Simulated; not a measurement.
# Al3InAs4 (In on 25 % of the Al sites, one arrangement): spectral function in the small cell's zone

Wanted: the spectral function A(k,E) of Al3InAs4 (In on 25 % of the Al sites, one arrangement) along the parent's path. Spin–orbit coupling is left out of the bands unless a step names it.

Program: an electronic-structure code. Level of theory: DFT, LDA, plane-wave PAW, scalar-relativistic; PAW set soft_1. Results are calculated unless marked as measured.

The structure was built from a prototype and need not be the compound's stable phase.

### 1. Starting point

Symmetry: P-43m, No. 215, cubic system. The conventional cell has a = 5.760 Å, b = 5.760 Å, c = 5.760 Å, α = 90.00°, β = 90.00°, γ = 90.00°. Nearest to Al lie 4 As at 2.49 Å. In has 4 As at 2.49 Å nearest. Nearest to As lie 3 Al at 2.49 Å and 1 In at 2.49 Å. It derives from AlAs. How the cell was made: substitutional alloy; site: Al; solute: In; fraction 0.25; sites picked by the rule 'random', which a small cell need not show; lattice typed at the start; fraction of InAs: 0.25. Farther neighbours are not listed.

### 2. Relaxing the atoms

Atoms near a foreign or missing neighbour move off the ideal sites, so they are relaxed first.

Contents of input.yaml:

```yaml
crystal:
  lattice:
    - [0.0, 5.76025, 5.76025]
    - [5.76025, 0.0, 5.76025]
    - [5.76025, 5.76025, 0.0]
  atoms:
    - { symbol: Al, position: [0.0, 0.0, 0.0] }
    - { symbol: In, position: [0.0, 0.0, 0.5] }
    - { symbol: Al, position: [0.0, 0.5, 0.0] }
    - { symbol: Al, position: [0.0, 0.5, 0.5] }
    - { symbol: Al, position: [0.5, 0.0, 0.0] }
    - { symbol: Al, position: [0.5, 0.0, 0.5] }
    - { symbol: In, position: [0.5, 0.5, 0.0] }
    - { symbol: Al, position: [0.5, 0.5, 0.5] }
    - { symbol: As, position: [0.125, 0.125, 0.125] }
    - { symbol: As, position: [0.125, 0.125, 0.625] }
    - { symbol: As, position: [0.125, 0.625, 0.125] }
    - { symbol: As, position: [0.125, 0.625, 0.625] }
    - { symbol: As, position: [0.625, 0.125, 0.125] }
    - { symbol: As, position: [0.625, 0.125, 0.625] }
    - { symbol: As, position: [0.625, 0.625, 0.125] }
    - { symbol: As, position: [0.625, 0.625, 0.625] }
kpoints:
  mp_grid: { grid: [4, 4, 4] }
scf:
  occupations: { method: fermi_dirac, width: 0.02 }
  n_extra_bands: 18
hamiltonian:
  xc: lda
  pseudopotentials: { kind: paw, paw: { folder: soft_1 }, xc_functional: pbe }
output:
  forces: true
relax:
  f_tol: 0.03
  max_steps: 40
```

Run with:

```bash
$ dft run input.yaml --threads 4 --pin off --max-ram 11264MiB --backend cpu --events-out ev --progress --plain --runs-dir out
```

Numbers of over 12 decimals in the logs are rounded to 6 here.

The log of the run:

```text
scf.n_extra_bands = 18 over 82 filled bands (N_el = 164.0): the run solves 100 bands
Engine: dft, x86_64-unknown-linux-gnu
Pseudopotentials: kind: paw
Pseudopotential: Al, paw, valence charge 3, recommended cutoff 420 eV (normal), soft_1/Al.paw
Pseudopotential: In, paw, valence charge 13, recommended cutoff 420 eV (normal), soft_1/In.paw
Pseudopotential: As, paw, valence charge 15, recommended cutoff 420 eV (normal), soft_1/As.paw
Functional definition: SPW92
  exchange = slater_x
  correlation = pw_c
Crystal: 16 atoms, lattice volume = 382.256 Å³
Basis set: ecut = 420 eV, 7391 PW (Γ)
Bands: 100, of which v1, the nominal top of the filled ones, is band 82 counted from 1 (81 counted from 0)
Symmetry: 48 space group operations
Space group: P-43m (ITA 215), of the structure as read, at distance tolerance 7.3e-5 Å
k-points: 8 of 64 (time reversal used)
Non-local potential: Al, projectors of the file, l = 0: 2, l = 1: 2, l = 2: 1
Non-local potential: In, projectors of the file, l = 0: 2, l = 1: 2, l = 2: 2, l = 3: 1
Non-local potential: As, projectors of the file, l = 0: 2, l = 1: 2, l = 2: 3, l = 3: 1
PAW form: soft (Blöchl's): semilocal exchange-correlation on the pseudo side does not see the compensation charge
PAW frozen core: Al, regenerated for the run's functional, and the local potential with it (the file was generated under x = pbe(κ = 0.804, μ = 0.219515), c = pbe(β = 0.066725))
PAW frozen core: In, regenerated for the run's functional, and the local potential with it (the file was generated under x = pbe(κ = 0.804, μ = 0.219515), c = pbe(β = 0.066725))
PAW frozen core: As, regenerated for the run's functional, and the local potential with it (the file was generated under x = pbe(κ = 0.804, μ = 0.219515), c = pbe(β = 0.066725))
PAW one-centre angular grid: Al, 110 points (default); XC on 64 Gauss nodes
PAW one-centre angular grid: In, 590 points (default); XC on 64 Gauss nodes
PAW one-centre angular grid: As, 590 points (default); XC on 64 Gauss nodes
Initial density: superposition of atomic densities (chi_scale 0.1, normalization cell, long waves kept (reshape's long-wave potential 0.01 eV rms))
Initial wavefunctions: pseudopotential atomic-orbital guess
Functional: x = slater, c = lda
SCF iter   1: F=—  HF=-52188.571825 eV  |F-HF|=—  |Δ(HF+E_count)|=         —  Δρ=3.44e-2  dr2=5.14e0  ethr=3.10e-3  ⟨swp⟩=6.8  Hψ=3236  notcnv=0  defer=2
preconditioner: auto → Resta (q_TF=auto, 2.369 Å⁻¹)  ε∞=3.5  [insulator: Δε(μ)=1.413 eV  Ē_g=10.915 eV  σ=0.020 eV  W_gap=1.00  n_scr=64 (ndim 8)  ℏωp=17.4 eV  f_vac=0.000  D(μ)=0.00/eV (n_scr^D=0)  ε∞_Penn≈3.5]
SCF iter   2: F=—  HF=-52187.362988 eV  |F-HF|=—  |Δ(HF+E_count)|=    1.21e0  Δρ=1.93e-2  dr2=1.52e0  ethr=3.10e-3  ⟨swp⟩=2.2  Hψ=984  notcnv=0  defer=80
SCF iter   3: F=—  HF=-52186.920479 eV  |F-HF|=—  |Δ(HF+E_count)|=   4.43e-1  Δρ=2.46e-3  dr2=3.21e-2  ethr=9.24e-4  ⟨swp⟩=3.4  Hψ=1441  notcnv=0  defer=82
SCF iter   4: F=—  HF=-52186.895724 eV  |F-HF|=—  |Δ(HF+E_count)|=   2.48e-2  Δρ=1.26e-3  dr2=6.47e-3  ethr=1.96e-5  ⟨swp⟩=2.9  Hψ=1479  notcnv=0  defer=82
SCF iter   5: F=—  HF=-52186.896394 eV  |F-HF|=—  |Δ(HF+E_count)|=   6.69e-4  Δρ=3.23e-4  dr2=5.32e-4  ethr=3.94e-6  ⟨swp⟩=2.4  Hψ=1460  notcnv=0  defer=82
SCF iter   6: F=—  HF=-52186.896607 eV  |F-HF|=—  |Δ(HF+E_count)|=   2.13e-4  Δρ=5.65e-5  dr2=1.24e-5  ethr=3.25e-7  ⟨swp⟩=2.4  Hψ=993  notcnv=0  defer=82
SCF iter   7: F=-52186.896612 eV  HF=-52186.896612 eV  |F-HF|=4.08e-7  |Δ(HF+E_count)|=   5.16e-6  Δρ=1.34e-5  dr2=6.27e-7  ethr=7.57e-9  ⟨swp⟩=4.0  Hψ=2380  notcnv=0
SCF 1 converged in 7 iterations: F = -52186.896612 eV  dr2 = 6.27e-7
  greatest PAW one-centre occupation: 0.999 electrons in one spin orbital (limit 2), on the As atom at site 12 (counted from 0), in its partial waves of l = 2
relax step   1: F+E_penalty+E_count = -52186.89661180 eV  Δ(F+E_penalty+E_count) = +0.000e0 eV  max|allowed force component| = 7.638e-1 eV/Å  Δτ_max = 0.0000 Å  (7 SCF iters, dr2 threshold 2.25e-5 eV, accepted)
Initial density: handed on by an earlier stage of this run
Initial wavefunctions: those handed on with the density
iter 1 solved again at ethr=6.45e-5 eV; its pass at ethr=3.10e-3 eV (dr2=1.06e-1 eV) is discarded
SCF iter   1: F=—  HF=-52187.368328 eV  |F-HF|=—  |Δ(HF+E_count)|=         —  Δρ=5.92e-3  dr2=1.05e-1  ethr=6.45e-5  ⟨swp⟩=2.1  Hψ=2916  notcnv=0  defer=80
preconditioner: auto → Resta (q_TF=auto, 2.369 Å⁻¹)  ε∞=3.7  [insulator: Δε(μ)=1.232 eV  Ē_g=10.584 eV  σ=0.020 eV  W_gap=1.00  n_scr=64 (ndim 8)  ℏωp=17.4 eV  f_vac=0.016  D(μ)=0.00/eV (n_scr^D=0)  ε∞_Penn≈3.7]
SCF iter   2: F=—  HF=-52187.350644 eV  |F-HF|=—  |Δ(HF+E_count)|=   1.77e-2  Δρ=3.22e-3  dr2=2.77e-2  ethr=6.38e-5  ⟨swp⟩=2.9  Hψ=936  notcnv=0  defer=80
SCF iter   3: F=—  HF=-52187.346362 eV  |F-HF|=—  |Δ(HF+E_count)|=   4.28e-3  Δρ=3.61e-4  dr2=4.04e-4  ethr=1.69e-5  ⟨swp⟩=2.9  Hψ=1001  notcnv=0  defer=80
SCF iter   4: F=—  HF=-52187.346416 eV  |F-HF|=—  |Δ(HF+E_count)|=   5.38e-5  Δρ=9.44e-5  dr2=4.27e-5  ethr=2.46e-7  ⟨swp⟩=2.0  Hψ=1376  notcnv=0  defer=80
SCF iter   5: F=-52187.346362 eV  HF=-52187.346362 eV  |F-HF|=1.78e-7  |Δ(HF+E_count)|=   5.46e-5  Δρ=3.49e-5  dr2=3.91e-6  ethr=2.22e-8  ⟨swp⟩=4.0  Hψ=2788  notcnv=0
SCF 2 converged in 5 iterations: F = -52187.346362 eV  dr2 = 3.91e-6
  greatest PAW one-centre occupation: 0.999 electrons in one spin orbital (limit 2), on the As atom at site 13 (counted from 0), in its partial waves of l = 2
relax step   2: F+E_penalty+E_count = -52187.34636171 eV  Δ(F+E_penalty+E_count) = -4.497e-1 eV  max|allowed force component| = 2.285e-1 eV/Å  Δτ_max = 0.1360 Å  (5 SCF iters, dr2 threshold 3.65e-5 eV, accepted)
SCF iter   1: F=—  HF=-52187.405071 eV  |F-HF|=—  |Δ(HF+E_count)|=         —  Δρ=1.66e-3  dr2=7.37e-3  ethr=5.10e-5  ⟨swp⟩=6.1  Hψ=1695  notcnv=0  defer=83
preconditioner: auto → Resta (q_TF=auto, 2.369 Å⁻¹)  ε∞=3.7  [insulator: Δε(μ)=1.229 eV  Ē_g=10.614 eV  σ=0.020 eV  W_gap=1.00  n_scr=64 (ndim 8)  ℏωp=17.4 eV  f_vac=0.013  D(μ)=0.00/eV (n_scr^D=0)  ε∞_Penn≈3.7]
SCF iter   2: F=—  HF=-52187.403978 eV  |F-HF|=—  |Δ(HF+E_count)|=   1.09e-3  Δρ=9.04e-4  dr2=2.04e-3  ethr=4.49e-6  ⟨swp⟩=1.8  Hψ=995  notcnv=0  defer=83
SCF iter   3: F=—  HF=-52187.403649 eV  |F-HF|=—  |Δ(HF+E_count)|=   3.29e-4  Δρ=9.51e-5  dr2=2.81e-5  ethr=1.24e-6  ⟨swp⟩=2.0  Hψ=955  notcnv=0  defer=83
SCF iter   4: F=—  HF=-52187.403651 eV  |F-HF|=—  |Δ(HF+E_count)|=   2.19e-6  Δρ=2.27e-5  dr2=2.63e-6  ethr=1.99e-9  ⟨swp⟩=4.5  Hψ=2802  notcnv=0
SCF iter   5: F=-52187.403648 eV  HF=-52187.403649 eV  |F-HF|=2.50e-8  |Δ(HF+E_count)|=   2.52e-6  Δρ=8.35e-6  dr2=2.37e-7  ethr=1.60e-9  ⟨swp⟩=4.0  Hψ=2797  notcnv=0
SCF 3 converged in 5 iterations: F = -52187.403648 eV  dr2 = 2.37e-7
  greatest PAW one-centre occupation: 0.999 electrons in one spin orbital (limit 2), on the As atom at site 15 (counted from 0), in its partial waves of l = 2
relax step   3: F+E_penalty+E_count = -52187.40364848 eV  Δ(F+E_penalty+E_count) = -5.729e-2 eV  max|allowed force component| = 1.741e-2 eV/Å  Δτ_max = 0.0384 Å  (5 SCF iters, dr2 threshold 3.26e-6 eV, accepted)
iter 1 solved again at ethr=1.44e-10 eV; its pass at ethr=3.10e-3 eV (dr2=2.37e-7 eV) is discarded
SCF iter   1: F=—  HF=-52187.403649 eV  |F-HF|=—  |Δ(HF+E_count)|=         —  Δρ=8.35e-6  dr2=2.37e-7  ethr=1.44e-10  ⟨swp⟩=1.0  Hψ=1906  notcnv=0  defer=83
preconditioner: auto → Resta (q_TF=auto, 2.369 Å⁻¹)  ε∞=3.7  [insulator: Δε(μ)=1.229 eV  Ē_g=10.615 eV  σ=0.020 eV  W_gap=1.00  n_scr=64 (ndim 8)  ℏωp=17.4 eV  f_vac=0.014  D(μ)=0.00/eV (n_scr^D=0)  ε∞_Penn≈3.7]
SCF iter   2: F=-52187.403649 eV  HF=-52187.403649 eV  |F-HF|=4.32e-8  |Δ(HF+E_count)|=   7.76e-9  Δρ=5.04e-6  dr2=9.16e-8  ethr=6.10e-11  ⟨swp⟩=3.0  Hψ=2857  notcnv=0
SCF 4 converged in 2 iterations: F = -52187.403649 eV  dr2 = 9.16e-8
  greatest PAW one-centre occupation: 0.999 electrons in one spin orbital (limit 2), on the As atom at site 14 (counted from 0), in its partial waves of l = 2
relax step   4: F+E_penalty+E_count = -52187.40364856 eV  Δ(F+E_penalty+E_count) = -7.630e-8 eV  max|allowed force component| = 1.740e-2 eV/Å  Δτ_max = 0.0000 Å  (2 SCF iters, accepted)
SCF converged after 2 iterations
Free energy (F): -52187.403649 eV
Harris-Foulkes:  -52187.403649 eV  (|F-HF|=4.32e-8)
Internal energy: -52187.403649 eV  (E = F + TS)
E sigma→0 (E₀):  -52187.403649 eV
Fermi energy:    6.888999 eV
--- Per-component energies (eV) ---
  E_band       = -2323.911602
  E_kinetic    = 1364.097430
  E_local      = -21614.084828  (includes V_loc(G=0)·N_el)
  E_nonlocal   = -2393.151557
  E_hartree    = 11399.343269
  E_xc         = -1070.541957
  E_vxc        = -950.679953  (∫ρ·V_xc dr)
  E_paw        = -26269.543046  (= ΣΔE_a)
  E_vpaw       = -1528.778310  (= ΣTr[D̂ρ^β])
  E_aug_tail   = 0.000090  (compensation charges beyond the density's cutoff)
  E_ewald      = -13621.028252
  E_core_change = 17.505201  (= ΣΔE_core)
  E_smearing   = -0.000000  (= −TS)
  E_closure    = -0.000000  (closes the sum)
  Σ components = -52187.403649   (vs F -52187.403649, Δ=0.00e0)
--- Forces (eV/Å), atoms counted from 1 ---
  atom   1  Al     0.00000000    -0.00000000     0.00000000
  atom   2  In     0.00000000    -0.00000000     0.00000000
  atom   3  Al     0.00000000     0.00000000     0.00000000
  atom   4  Al     0.00000000    -0.00000000     0.00000000
  atom   5  Al     0.00000000    -0.00000000     0.00000000
  atom   6  Al     0.00000000     0.00000000     0.00000000
  atom   7  In     0.00000000    -0.00000000     0.00000000
  atom   8  Al     0.00000000    -0.00000000     0.00000000
  atom   9  As    -0.01740396    -0.01740396     0.01740396
  atom  10  As     0.01740396     0.01740396     0.01740396
  atom  11  As     0.01740396    -0.01740396    -0.01740396
  atom  12  As    -0.01740396     0.01740396    -0.01740396
  atom  13  As    -0.01740396     0.01740396    -0.01740396
  atom  14  As     0.01740396    -0.01740396    -0.01740396
  atom  15  As     0.01740396     0.01740396     0.01740396
  atom  16  As    -0.01740396    -0.01740396     0.01740396
  max |Σ_I F_I| component: 5.93e-16 eV/Å
--- Relaxed structure (4 steps of the walk, 4 accepted, 0 SCFs on fresh bases) ---
  F+E_penalty+E_count = -52187.40364856 eV   max|allowed force component| = 1.740e-2 eV/Å
  atoms:
    - { symbol: Al, position: [5.646641235113952e-19, -1.1293282470227883e-19, -4.517312988091165e-19] }
    - { symbol: In, position: [2.258656494045586e-19, 2.258656494045586e-19, 0.500000] }
    - { symbol: Al, position: [0.0, 0.500000, 0.0] }
    - { symbol: Al, position: [0.0, 0.500000, 0.500000] }
    - { symbol: Al, position: [0.500000, 0.0, 0.0] }
    - { symbol: Al, position: [0.500000, 0.0, 0.500000] }
    - { symbol: In, position: [0.500000, 0.500000, 0.0] }
    - { symbol: Al, position: [0.500000, 0.500000, 0.500000] }
    - { symbol: As, position: [0.129891, 0.129891, 0.110327] }
    - { symbol: As, position: [0.129891, 0.129891, 0.629891] }
    - { symbol: As, position: [0.110327, 0.629891, 0.129891] }
    - { symbol: As, position: [0.129891, 0.610327, 0.629891] }
    - { symbol: As, position: [0.629891, 0.110327, 0.129891] }
    - { symbol: As, position: [0.610327, 0.129891, 0.629891] }
    - { symbol: As, position: [0.629891, 0.629891, 0.129891] }
    - { symbol: As, position: [0.629891, 0.629891, 0.610327] }
```

It took 21 s on 4 threads of Intel Xeon 6975P-C (Granite Rapids), shared host; peak memory 1.2 GiB.

Step by step:

| step | energy less that of the first step (eV) | largest force component (eV/Å) |
| --- | --- | --- |
| 1 | 0.0000 | 0.7638 |
| 2 | -0.4497 | 0.2284 |
| 3 | -0.5070 | 0.0174 |
| 4 | -0.5070 | 0.0174 |

The run keeps the 48 symmetry operations that it works with, so distortions that break them were not tested.

The atoms that moved most (Å):

| atom | dx | dy | dz | length |
| --- | --- | --- | --- | --- |
| As14 | 0.056 | -0.056 | -0.056 | 0.098 |
| As16 | -0.056 | -0.056 | 0.056 | 0.098 |
| As12 | -0.056 | 0.056 | -0.056 | 0.098 |
| As9 | -0.056 | -0.056 | 0.056 | 0.098 |
| As11 | 0.056 | -0.056 | -0.056 | 0.098 |
| As13 | -0.056 | 0.056 | -0.056 | 0.098 |
| As10 | 0.056 | 0.056 | 0.056 | 0.098 |
| As15 | 0.056 | 0.056 | 0.056 | 0.098 |

Numbers from this step:

```
free energy         : -52187.4036 eV
Fermi energy        : 6.889 eV
gap by band count   : 1.229 eV
symmetry operations : 48
```

The relaxation ends 32 meV an atom lower, with a largest force component of 0.017 eV/Å.

(Continued in part 2 of 3.)

[Logs are printed without paths, hosts, clocks, repeated set-up lines and the standing remarks that a program may print on its own settings, such as how far it seeks lower states.]

[Hosts, paths, dates, database ids (printed as entryN), source tags and the programs' standing remarks are cut or masked in the printed files.]

[Maps of the electrostatic potential energy from the program leave out the sawtooth potential of an applied field or a dipole correction, so their vacuum need not be flat; work functions include it.]
